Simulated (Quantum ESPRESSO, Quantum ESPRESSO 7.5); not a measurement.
## CaF2 (fluorite type): gap and tunnelling decay against the lattice constant

Wanted: energy, gap and decay constants of CaF2 (fluorite type) over a range of lattice constants.

Method: plane-wave DFT, PBE, GBRV ultrasoft pseudopotentials, in Quantum ESPRESSO 7.5.

### 1. Set-up

The structure is cubic, space group Fm-3m (No. 225). Conventional cell: a = 5.170 Å, b = 5.170 Å, c = 5.170 Å, α = 90.00°, β = 90.00°, γ = 90.00°. Nearest to Ca lie 8 F at 2.24 Å. Nearest to F lie 4 Ca at 2.24 Å. Farther neighbours and most contacts between anions are not listed.

Coordinates:

```cif
data_structure
_symmetry_space_group_name_H-M 'P 1'
_symmetry_Int_Tables_number 1
_cell_length_a 3.6557
_cell_length_b 3.6557
_cell_length_c 5.1700
_cell_angle_alpha 90.000
_cell_angle_beta 90.000
_cell_angle_gamma 90.000
_cell_volume 69.09
loop_
_atom_site_label
_atom_site_type_symbol
_atom_site_fract_x
_atom_site_fract_y
_atom_site_fract_z
_atom_site_occupancy
Ca1 Ca 0.00000 0.00000 0.00000 1
F2 F 0.50000 0.00000 0.25000 1
F3 F 0.00000 0.50000 0.25000 1
Ca4 Ca 0.50000 0.50000 0.50000 1
F5 F 0.50000 0.00000 0.75000 1
F6 F 0.00000 0.50000 0.75000 1
```

### 2. Ground state, a = 5.17 Å

pwcond needs a cell whose third axis lies along the current and stands perpendicular to the other two.

a0.scf.in

```
&control
  prefix = 'a0.scf'
  outdir = './out'
  pseudo_dir = './pseudo'
  calculation = 'scf'
  tprnfor = .true.
/
&system
  ibrav = 0
  nat = 6
  ntyp = 2
  ecutwfc = 40
  ecutrho = 200
  occupations = 'fixed'
  nbnd = 28
/
&electrons
  conv_thr = 1e-09
  mixing_beta = 0.6
  electron_maxstep = 120
/
ATOMIC_SPECIES
  Ca  40.0780  ca_pbe_v1.uspp.F.UPF
  F   18.9984  f_pbe_v1.4.uspp.F.UPF
CELL_PARAMETERS angstrom
  3.65574205873445 0.00000000000000 0.00000000000000
  0.00000000000000 3.65574205873445 0.00000000000000
  0.00000000000000 0.00000000000000 5.17000000000000
ATOMIC_POSITIONS crystal
  Ca  0.000000000000 0.000000000000 0.000000000000
  F   0.500000000000 0.000000000000 0.250000000000
  F   0.000000000000 0.500000000000 0.250000000000
  Ca  0.500000000000 0.500000000000 0.500000000000
  F   0.500000000000 0.000000000000 0.750000000000
  F   0.000000000000 0.500000000000 0.750000000000
K_POINTS automatic
  6 6 6 0 0 0
```

The run is started by

```sh
> OMP_NUM_THREADS=1 mpirun -n 4 pw.x -nk 4 -in a0.scf.in > a0.scf.out
```

The log of the run:

```text
Program PWSCF v.7.5 starts
[citation notice left out]

     Parallel version (MPI & OpenMP), running on       4 processor cores
     Number of MPI processes:                 4
     Threads/MPI process:                     1

     MPI processes distributed on     1 nodes
[...]
Current dimensions of program PWSCF are:
     Max number of different atomic species (ntypx) = 10
     Max number of k-points (npk) =  40000
     Max angular momentum in pseudopotentials (lmaxx) =  4
     Found identity + ( -0.5000 -0.5000 -0.5000) symmetry
     This is a supercell, fractional translations are disabled
     Message from routine setup:
     using ibrav=0 with symmetry is DISCOURAGED, use correct ibrav instead

     K-points division:     npool     =       4
     Subspace diagonalization in iterative solution of the eigenvalue problem:
     a serial algorithm will be used

     G-vector sticks info
     --------------------
     sticks:   dense  smooth     PW     G-vecs:    dense   smooth      PW
     Sum         757     601    185                22207    15815    2725

     Using Slab Decomposition

     bravais-lattice index     =            0
     lattice parameter (alat)  =       6.9084  a.u.
     unit-cell volume          =     466.2708 (a.u.)^3
     number of atoms/cell      =            6
     number of atomic types    =            2
     number of electrons       =        48.00
     number of Kohn-Sham states=           28
     kinetic-energy cutoff     =      40.0000  Ry
     charge density cutoff     =     200.0000  Ry
     scf convergence threshold =      1.0E-09
     mixing beta               =       0.6000
     number of iterations used =            8  plain     mixing
     Exchange-correlation=  SLA  PW   PBX  PBC
                           (   1   4   3   4   0   0   0)

     celldm(1)=   6.908351  celldm(2)=   0.000000  celldm(3)=   0.000000
     celldm(4)=   0.000000  celldm(5)=   0.000000  celldm(6)=   0.000000

     crystal axes: (cart. coord. in units of alat)
               a(1) = (   1.000000   0.000000   0.000000 )
               a(2) = (   0.000000   1.000000   0.000000 )
               a(3) = (   0.000000   0.000000   1.414214 )

     reciprocal axes: (cart. coord. in units 2 pi/alat)
               b(1) = (  1.000000  0.000000  0.000000 )
               b(2) = (  0.000000  1.000000  0.000000 )
               b(3) = (  0.000000  0.000000  0.707107 )

     PseudoPot. # 1 for Ca read from file:
     ./pseudo/ca_pbe_v1.uspp.F.UPF
     Pseudo is Ultrasoft + core correction, Zval = 10.0
     Generated by new atomic code, or converted to UPF format
     Using radial grid of  845 points,  6 beta functions with:
                l(1) =   0
                l(2) =   0
                l(3) =   1
                l(4) =   1
                l(5) =   2
                l(6) =   2
     Q(r) pseudized with  8 coefficients,  rinner =    1.500   1.500   1.500
                                                       1.500   1.500

     PseudoPot. # 2 for F  read from file:
     ./pseudo/f_pbe_v1.4.uspp.F.UPF
     Pseudo is Ultrasoft, Zval =  7.0
     Generated by new atomic code, or converted to UPF format
     Using radial grid of  799 points,  4 beta functions with:
                l(1) =   0
                l(2) =   0
                l(3) =   1
                l(4) =   1
     Q(r) pseudized with  8 coefficients,  rinner =    0.950   0.950   0.950

     atomic species   valence    mass     pseudopotential
     Ca               10.00    40.07800     Ca( 1.00)
     F                 7.00    18.99840     F ( 1.00)

     16 Sym. Ops., with inversion, found

   Cartesian axes

     site n.     atom                  positions (alat units)
         1        Ca     tau(   1) = (   0.0000000   0.0000000   0.0000000  )
         2        F      tau(   2) = (   0.5000000   0.0000000   0.3535534  )
         3        F      tau(   3) = (   0.0000000   0.5000000   0.3535534  )
         4        Ca     tau(   4) = (   0.5000000   0.5000000   0.7071068  )
         5        F      tau(   5) = (   0.5000000   0.0000000   1.0606602  )
         6        F      tau(   6) = (   0.0000000   0.5000000   1.0606602  )

     number of k points=    40
                       cart. coord. in units 2pi/alat
        k(    1) = (   0.0000000   0.0000000   0.0000000), wk =   0.0092593
        k(    2) = (   0.0000000   0.0000000   0.1178511), wk =   0.0185185
        k(    3) = (   0.0000000   0.0000000   0.2357023), wk =   0.0185185
        k(    4) = (   0.0000000   0.0000000  -0.3535534), wk =   0.0092593
        k(    5) = (   0.0000000   0.1666667   0.0000000), wk =   0.0370370
        k(    6) = (   0.0000000   0.1666667   0.1178511), wk =   0.0740741
        k(    7) = (   0.0000000   0.1666667   0.2357023), wk =   0.0740741
        k(    8) = (   0.0000000   0.1666667  -0.3535534), wk =   0.0370370
        k(    9) = (   0.0000000   0.3333333   0.0000000), wk =   0.0370370
        k(   10) = (   0.0000000   0.3333333   0.1178511), wk =   0.0740741
[...]
k(   40) = (  -0.5000000  -0.5000000  -0.3535534), wk =   0.0092593

     Dense  grid:    22207 G-vectors     FFT dimensions: (  32,  32,  45)

     Smooth grid:    15815 G-vectors     FFT dimensions: (  27,  27,  40)

     Estimated max dynamical RAM per process >      43.51 MB

     Estimated total dynamical RAM >     157.79 MB

     Check: negative core charge=   -0.000001

     Initial potential from superposition of free atoms

     starting charge      47.9891, renormalised to      48.0000
     Starting wfcs are   36 randomized atomic wfcs

     total cpu time spent up to now is        0.7 secs

     per-process dynamical memory:    29.8 Mb

     Self-consistent Calculation

     iteration #  1     ecut=    40.00 Ry     beta= 0.60
     Davidson diagonalization with overlap
     ethr =  1.00E-02,  avg # of iterations =  2.0

     total cpu time spent up to now is        1.5 secs

     total energy              =    -345.10989230 Ry
     estimated scf accuracy    <       0.65700644 Ry

     iteration #  2     ecut=    40.00 Ry     beta= 0.60
[...]
total energy              =    -345.30786813 Ry
     estimated scf accuracy    <       0.25437968 Ry

     iteration #  3     ecut=    40.00 Ry     beta= 0.60
[...]
total energy              =    -345.35376191 Ry
     estimated scf accuracy    <       0.00549783 Ry

     iteration #  4     ecut=    40.00 Ry     beta= 0.60
[...]
total energy              =    -345.35446849 Ry
     estimated scf accuracy    <       0.00194604 Ry

     iteration #  5     ecut=    40.00 Ry     beta= 0.60
[...]
total energy              =    -345.35491901 Ry
     estimated scf accuracy    <       0.00001334 Ry

     iteration #  6     ecut=    40.00 Ry     beta= 0.60
[...]
total energy              =    -345.35492553 Ry
     estimated scf accuracy    <       0.00000044 Ry

     iteration #  7     ecut=    40.00 Ry     beta= 0.60
[...]
total energy              =    -345.35492546 Ry
     estimated scf accuracy    <       0.00000034 Ry

     iteration #  8     ecut=    40.00 Ry     beta= 0.60
[...]
total energy              =    -345.35492537 Ry
     estimated scf accuracy    <       0.00000070 Ry

     iteration #  9     ecut=    40.00 Ry     beta= 0.60
[...]
total energy              =    -345.35492547 Ry
     estimated scf accuracy    <       0.00000002 Ry

     iteration # 10     ecut=    40.00 Ry     beta= 0.60
[...]
End of self-consistent calculation

          k = 0.0000 0.0000 0.0000 (  1947 PWs)   bands (ev):

   -30.1731 -30.0630 -15.7433 -15.2250 -14.6490 -14.1921 -11.3021 -11.3021
   -11.0913 -11.0913 -11.0913 -10.1181   1.8259   2.4484   2.4484   2.4484
     3.2703   3.2703   4.6574   4.6574   4.8500   4.8500   4.8500   5.1296
    13.4634  13.7034  14.9100  14.9100

          k = 0.0000 0.0000 0.1179 (  1976 PWs)   bands (ev):

   -30.1657 -30.0704 -15.7133 -15.2657 -14.6201 -14.2246 -11.2882 -11.2882
   -11.1057 -11.1057 -11.0232 -10.1821   1.9945   2.4862   2.4862   2.6024
     3.1858   3.1858   4.5938   4.7040   4.7040   4.8586   4.8586   4.9130
    13.7294  13.8074  14.9053  14.9784

          k = 0.0000 0.0000 0.2357 (  1996 PWs)   bands (ev):

   -30.1457 -30.0907 -15.6286 -15.3716 -14.5400 -14.3118 -11.2501 -11.2501
   -11.1448 -11.1448 -10.8405 -10.3569   2.4715   2.5980   2.5980   2.9902
     2.9902   3.0377   3.9512   4.3589   4.7932   4.7932   4.8703   4.8703
    14.0793  14.3558  14.9367  15.1723

          k = 0.0000 0.0000-0.3536 (  1996 PWs)   bands (ev):

   -30.1183 -30.1183 -15.5053 -15.5053 -14.4277 -14.4277 -11.1977 -11.1977
   -11.1977 -11.1977 -10.5968 -10.5968   2.7749   2.7749   2.7749   2.7749
     3.1723   3.1723   3.6697   3.6697   4.8553   4.8553   4.8553   4.8553
    14.3922  14.3922  15.4554  15.4554

          k = 0.0000 0.1667 0.0000 (  1970 PWs)   bands (ev):

   -30.1589 -30.0634 -15.6294 -15.2984 -14.8309 -14.2626 -11.2829 -11.1303
   -11.1103 -11.1002 -10.9840 -10.2384   1.9995   2.5157   2.5796   2.6931
     3.1831   3.3322   4.4899   4.5403   4.6524   4.6853   4.8671   5.0746
    13.8553  13.9644  14.9439  15.0017

          k = 0.0000 0.1667 0.1179 (  1975 PWs)   bands (ev):

   -30.1525 -30.0698 -15.6118 -15.3258 -14.7937 -14.3014 -11.2708 -11.1265
   -11.1126 -11.1126 -10.9308 -10.2894   2.1565   2.6085   2.6085   2.7687
     3.1360   3.2440   4.4960   4.5463   4.6661   4.6987   4.6987   4.8731
    13.9520  14.1763  15.0004  15.0004

[...]
highest occupied, lowest unoccupied level (ev):     5.1296   13.4634

!    total energy              =    -345.35492548 Ry
     estimated scf accuracy    <          7.7E-10 Ry

     The total energy is the sum of the following terms:
     one-electron contribution =    -115.50906818 Ry
     hartree contribution      =      85.95292547 Ry
     xc contribution           =     -62.13383099 Ry
     ewald contribution        =    -253.66495178 Ry

     convergence has been achieved in  10 iterations

     Forces acting on atoms (cartesian axes, Ry/au):

     atom    1 type  1   force =     0.00000000    0.00000000    0.00000000
     atom    2 type  2   force =     0.00000000    0.00000000   -0.00000050
     atom    3 type  2   force =     0.00000000    0.00000000   -0.00000050
     atom    4 type  1   force =     0.00000000    0.00000000    0.00000000
     atom    5 type  2   force =     0.00000000    0.00000000    0.00000050
     atom    6 type  2   force =     0.00000000    0.00000000    0.00000050

     Total force =     0.000001     Total SCF correction =     0.000005
     SCF correction compared to forces is large: reduce conv_thr to get better values

[...]
=------------------------------------------------------------------------------=
   JOB DONE.
=------------------------------------------------------------------------------=
```

Elapsed: 10 s, on 4 MPI ranks of Arm Neoverse V1, shared host; peak memory 0.31 GiB; 41 s of CPU time.

Numbers from this step:

```
free energy                          : -4698.7931 eV
valence top, on the run's zero       : 5.130 eV
conduction bottom, on the run's zero : 13.46 eV
gap by band count                    : 8.334 eV
```

(Continued in part 2 of 4.)

[Logs are printed without paths, hosts, clocks, repeated set-up lines and the standing remarks that a program may print on its own settings, such as how far it seeks lower states.]

[Hosts, paths, dates, database ids (printed as entryN), source tags and the programs' standing remarks are cut or masked in the printed files.]

[Maps of the electrostatic potential energy from the unnamed code leave out the sawtooth potential of an applied field or a dipole correction, so their vacuum need not be flat; planar profiles and work functions include it.]
